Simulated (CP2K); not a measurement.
## Core excitations of hydrogen peroxide

Wanted: line positions and strengths at the O K edge of hydrogen peroxide.

Method: linear-response TDDFT with core-valence separation, all-electron GAPW, in CP2K 2026.2.

This is a report of a sequence of runs, with most program output left out.

**1. Starting point**

Bond lengths: O1–O2 1.454 Å, O1–H3 0.976 Å, O2–H4 0.976 Å. Angles: O1–O2–H4 96.8°, O2–O1–H3 96.8°.

**2. Relaxing the start structure**

The start structure is a rough guess, built from the bonding pattern.

run.inp

```
&GLOBAL
  PROJECT mol
  RUN_TYPE GEO_OPT
  PRINT_LEVEL LOW
  PREFERRED_DIAG_LIBRARY SCALAPACK
&END GLOBAL
&MOTION
  &GEO_OPT
    OPTIMIZER BFGS
    MAX_ITER 60
    MAX_FORCE 6.0E-4
    MAX_DR 6.0E-3
    RMS_DR 3.0E-3
  &END GEO_OPT
&END MOTION
&FORCE_EVAL
  &DFT
    BASIS_SET_FILE_NAME BASIS_MOLOPT_UZH
    POTENTIAL_FILE_NAME POTENTIAL_UZH
    CHARGE 0
    &MGRID
      CUTOFF 320
      REL_CUTOFF 40
    &END MGRID
    &SCF
      EPS_SCF 1.0E-6
      MAX_SCF 60
    &END SCF
    &XC
      &XC_FUNCTIONAL PBE
      &END XC_FUNCTIONAL
    &END XC
  &END DFT
  &SUBSYS
    &CELL
      ABC 10 10 10
      PERIODIC XYZ
    &END CELL
    &TOPOLOGY
      &CENTER_COORDINATES
      &END CENTER_COORDINATES
    &END TOPOLOGY
    &COORD
      O    -0.651600    0.203500    0.324800
      O     0.647300    0.210900   -0.328700
      H    -1.143800   -0.222900   -0.402200
      H     1.148100   -0.191600    0.406100
    &END COORD
    &KIND O
      BASIS_SET TZV2P-MOLOPT-PBE-GTH-q6
      POTENTIAL GTH-PBE-q6
    &END KIND
    &KIND H
      BASIS_SET TZV2P-MOLOPT-PBE-GTH-q1
      POTENTIAL GTH-PBE-q1
    &END KIND
  &END SUBSYS
&END FORCE_EVAL
```

On the command line:

```sh
$ OMP_NUM_THREADS=2 cp2k.psmp -i run.inp -o run.out
```

Wall time 46 s (2 threads of Arm Neoverse V2, shared host); peak memory 0.59 GiB.

The optimisation converged. Bond lengths (Å): O1–O2 1.481, O–H 0.978.

**3. O K edge, PBEh(45%), aug-cc-pVTZ**

One atom of each bonding pattern is excited: O1 (bonded to O and H), counted 2 times.

run.inp

```
&GLOBAL
  PROJECT mol
  RUN_TYPE ENERGY
  PRINT_LEVEL LOW
  PREFERRED_DIAG_LIBRARY SCALAPACK
&END GLOBAL
&FORCE_EVAL
  &DFT
    BASIS_SET_FILE_NAME EMSL_BASIS_SETS
    POTENTIAL_FILE_NAME POTENTIAL
    AUTO_BASIS RI_XAS MEDIUM
    CHARGE 0
    &MGRID
      CUTOFF 300
      REL_CUTOFF 50
      NGRIDS 5
    &END MGRID
    &QS
      METHOD GAPW
    &END QS
    &POISSON
      PERIODIC NONE
      PSOLVER WAVELET
    &END POISSON
    &SCF
      SCF_GUESS ATOMIC
      EPS_SCF 1.0E-07
      MAX_SCF 60
    &END SCF
    &XC
      &XC_FUNCTIONAL
        &HYB_GGA_XC_PBEH
          _BETA 0.45
        &END HYB_GGA_XC_PBEH
      &END XC_FUNCTIONAL
      &HF
        FRACTION 0.45
        &MEMORY
          MAX_MEMORY 3000
        &END MEMORY
      &END HF
    &END XC
    &XAS_TDP
      &DONOR_STATES
        DEFINE_EXCITED BY_INDEX
        ATOM_LIST 1
        STATE_TYPES 1s
        N_SEARCH 2
        LOCALIZE
      &END DONOR_STATES
      TAMM_DANCOFF T
      N_EXCITED 30
      GRID O 150 200
      &KERNEL
        RI_REGION 3
        &XC_FUNCTIONAL
          &HYB_GGA_XC_PBEH
            _BETA 0.45
          &END HYB_GGA_XC_PBEH
        &END XC_FUNCTIONAL
        &EXACT_EXCHANGE
          FRACTION 0.45
        &END EXACT_EXCHANGE
      &END KERNEL
    &END XAS_TDP
    &LOCALIZE
    &END LOCALIZE
  &END DFT
  &SUBSYS
    &CELL
      ABC 11 11 11
      PERIODIC NONE
    &END CELL
    &TOPOLOGY
      &CENTER_COORDINATES
      &END CENTER_COORDINATES
    &END TOPOLOGY
    &COORD
      O    -0.688146    0.258861    0.274557
      O     0.686307    0.259307   -0.276283
      H    -1.136938   -0.262999   -0.420543
      H     1.138778   -0.255169    0.422268
    &END COORD
    &KIND O
      BASIS_SET aug-cc-pVTZ
      POTENTIAL ALL
    &END KIND
    &KIND H
      BASIS_SET aug-cc-pVTZ
      POTENTIAL ALL
    &END KIND
  &END SUBSYS
&END FORCE_EVAL
```

Wall time 22 s (2 threads); peak memory 1.4 GiB; 38 s of CPU time.

138 basis functions. The leading line of an atom is its first one with 35 % of the strongest within 2.5 eV of its lowest line over the strength cut. The first lines with a strength over 0.0015, states within 0.01 eV together:

```csv
atom,energy (eV),states,"strength, one atom"
"O1 (bonded to O and H), 2 alike",527.52,1,0.0672
,531.27,1,0.0204
,533.04,1,0.0055
,534.25,1,0.0098
,534.68,1,0.0078
,535.01,1,0.0040
,536.09,1,0.0017
```

On this uncorrected scale the thresholds (GW2X ionisation energy less its shift, from the run below) lie at O1 534.6 eV; lines above them are discretised continuum.

Broadened with Gaussians of full width 0.5 eV, alike atoms added (oscillator strength per eV; rows of zeros left out):

| E (eV) | sum |
| --- | --- |
| 527.00 | 0.013 |
| 527.25 | 0.114 |
| 527.50 | 0.250 |
| 527.75 | 0.139 |
| 528.00 | 0.020 |
| 528.25 | 0.001 |
| 530.75 | 0.004 |
| 531.00 | 0.034 |
| 531.25 | 0.076 |
| 531.50 | 0.043 |
| 531.75 | 0.006 |
| 532.50 | 0.001 |
| 532.75 | 0.008 |
| 533.00 | 0.020 |
| 533.25 | 0.012 |
| 533.50 | 0.002 |
| 533.75 | 0.002 |
| 534.00 | 0.019 |
| 534.25 | 0.040 |
| 534.50 | 0.040 |
| 534.75 | 0.037 |
| 535.00 | 0.025 |
| 535.25 | 0.010 |
| 535.50 | 0.006 |
| 535.75 | 0.006 |
| 536.00 | 0.007 |
| 536.25 | 0.007 |
| 536.50 | 0.009 |
| 536.75 | 0.012 |
| 537.00 | 0.008 |
| 537.25 | 0.005 |
| 537.50 | 0.002 |
| 538.75 | 0.002 |
| 539.00 | 0.015 |
| 539.25 | 0.037 |
| 539.50 | 0.027 |
| 539.75 | 0.013 |
| 540.00 | 0.014 |
| 540.25 | 0.015 |
| 540.50 | 0.012 |
| 540.75 | 0.015 |
| 541.00 | 0.018 |
| 541.25 | 0.007 |

**4. GW2X correction, O K edge**

Changed: GW2X switched on. The orbitals of the earlier run with this functional and basis are copied in, so most of the SCF is skipped.

Changes to run.inp since step 3:

```diff
@@ -25,3 +25,3 @@
     &SCF
-      SCF_GUESS ATOMIC
+      SCF_GUESS RESTART
       EPS_SCF 1.0E-07
@@ -64,2 +64,4 @@
       &END KERNEL
+      &GW2X
+      &END GW2X
     &END XAS_TDP
```

Run time: 10 s. Hardware: 2 threads; peak memory 1.4 GiB; 17 s of CPU time.

The closing ENERGY line (-150.830 Ha) differs from the SCF total energy (-151.446 Ha); it is printed after the GW2X step and isn't used here.

Against PBEh(45%) in aug-cc-pVTZ, the leading line moves by +3.98 eV, to 531.50 eV.

| atom | GW2X shift (eV) | core ionisation energy (eV) | leading line (eV) | term value (eV) |
| --- | --- | --- | --- | --- |
| O1 | 3.98 | 538.56 | 531.50 | 7.06 |

**5. Another functional, O K edge**

Changed: functional from PBEh(45%) to PBE.

Changes to run.inp since step 3:

```diff
@@ -31,12 +31,5 @@
       &XC_FUNCTIONAL
-        &HYB_GGA_XC_PBEH
-          _BETA 0.45
-        &END HYB_GGA_XC_PBEH
+        &PBE
+        &END PBE
       &END XC_FUNCTIONAL
-      &HF
-        FRACTION 0.45
-        &MEMORY
-          MAX_MEMORY 3000
-        &END MEMORY
-      &END HF
     &END XC
@@ -56,9 +49,5 @@
         &XC_FUNCTIONAL
-          &HYB_GGA_XC_PBEH
-            _BETA 0.45
-          &END HYB_GGA_XC_PBEH
+          &PBE
+          &END PBE
         &END XC_FUNCTIONAL
-        &EXACT_EXCHANGE
-          FRACTION 0.45
-        &END EXACT_EXCHANGE
       &END KERNEL
```

Elapsed: 16 s, on 2 threads; peak memory 0.93 GiB.

Against PBEh(45%) in aug-cc-pVTZ, the leading line moves by -16.55 eV, to 510.97 eV; the strength of O1's goes from 0.0672 to 0.0302. The next line of O1 over the strength cut lies 0.42 eV higher, against 3.75.

**6. Another basis, O K edge**

Changed: basis from aug-cc-pVTZ to 6-311G**.

Changes to run.inp since step 3:

```diff
@@ -84,3 +84,3 @@
     &KIND O
-      BASIS_SET aug-cc-pVTZ
+      BASIS_SET 6-311G**
       POTENTIAL ALL
@@ -88,3 +88,3 @@
     &KIND H
-      BASIS_SET aug-cc-pVTZ
+      BASIS_SET 6-311G**
       POTENTIAL ALL
```

Run time: 12 s. Hardware: 2 threads; peak memory 0.98 GiB.

Against PBEh(45%) in aug-cc-pVTZ, the leading line moves by -0.32 eV, to 527.20 eV. The next line of O1 over the strength cut lies 3.98 eV higher, against 3.75.

| atom | energy (eV) | states | strength, one atom |
| --- | --- | --- | --- |
| O1 (bonded to O and H), 2 alike | 527.20 | 1 | 0.0680 |
|  | 531.18 | 1 | 0.0274 |
|  | 533.83 | 1 | 0.0042 |
|  | 540.43 | 1 | 0.0185 |

**7. Another basis, O K edge**

Changed: basis from aug-cc-pVTZ to 6-31G*.

Changes to run.inp since step 3:

```diff
@@ -84,3 +84,3 @@
     &KIND O
-      BASIS_SET aug-cc-pVTZ
+      BASIS_SET 6-31G*
       POTENTIAL ALL
@@ -88,3 +88,3 @@
     &KIND H
-      BASIS_SET aug-cc-pVTZ
+      BASIS_SET 6-31G*
       POTENTIAL ALL
```

It took 11 s on 2 threads; peak memory 0.97 GiB.

Against PBEh(45%) in aug-cc-pVTZ, the leading line moves by +0.33 eV, to 527.85 eV. The next line of O1 over the strength cut lies 4.21 eV higher, against 3.75.

```
                           atom  energy (eV)  states  strength, one atom
O1 (bonded to O and H), 2 alike       527.85       1              0.0649
                                      532.06       1              0.0325
                                      535.19       1              0.0026
                                      549.75       1              0.0672
```

**8. Scalar relativity, O K edge**

Changed: relativity from none to ZORA.

Changes to run.inp since step 3:

```diff
@@ -29,2 +29,7 @@
     &END SCF
+    &RELATIVISTIC
+      METHOD ZORA
+      ZORA_TYPE MP
+      TRANSFORMATION ATOM
+    &END RELATIVISTIC
     &XC
```

Run time: 22 s. Hardware: 2 threads; peak memory 1.4 GiB.

Against PBEh(45%) in aug-cc-pVTZ, the leading line moves by +0.69 eV, to 528.21 eV.

**9. The O K edge level by level**

```csv
level,exact exchange (%),O1 (eV)
PBE,0,510.97
PBEh(45%),45,527.52
PBEh(45%) + GW2X,45,531.50
```

Leading lines.

**10. Results**

| Item | Value |
| --- | --- |
| O 1s ionisation energy, PBEh(45%) + GW2X | O1 538.56 eV |
| O K edge, leading lines, PBEh(45%) + GW2X | O1 531.50 eV |

ZORA raises the O K line by 0.69 eV in this basis. At the O K edge the leading line of O1 moves from 511.0 eV (PBE) to 527.5 eV (PBEh(45%)); with GW2X it lies at 531.5 eV (PBEh(45%)). Lines are vertical, at one geometry, with no vibrational structure. GW2X ionisation energies and lines can be off by 1 to 2 eV either way, and a good line position may hide errors that cancel. These values hold no scalar relativity, about 0.4 eV for O 1s. Rydberg lines, and the discretised continuum above threshold, depend on the basis and the box.

[Logs are printed without paths, hosts, clocks, repeated set-up lines and the standing remarks that a program may print on its own settings, such as how far it seeks lower states.]

[Hosts, paths, dates, database ids (printed as entryN), source tags and the programs' standing remarks are cut or masked in the printed files.]
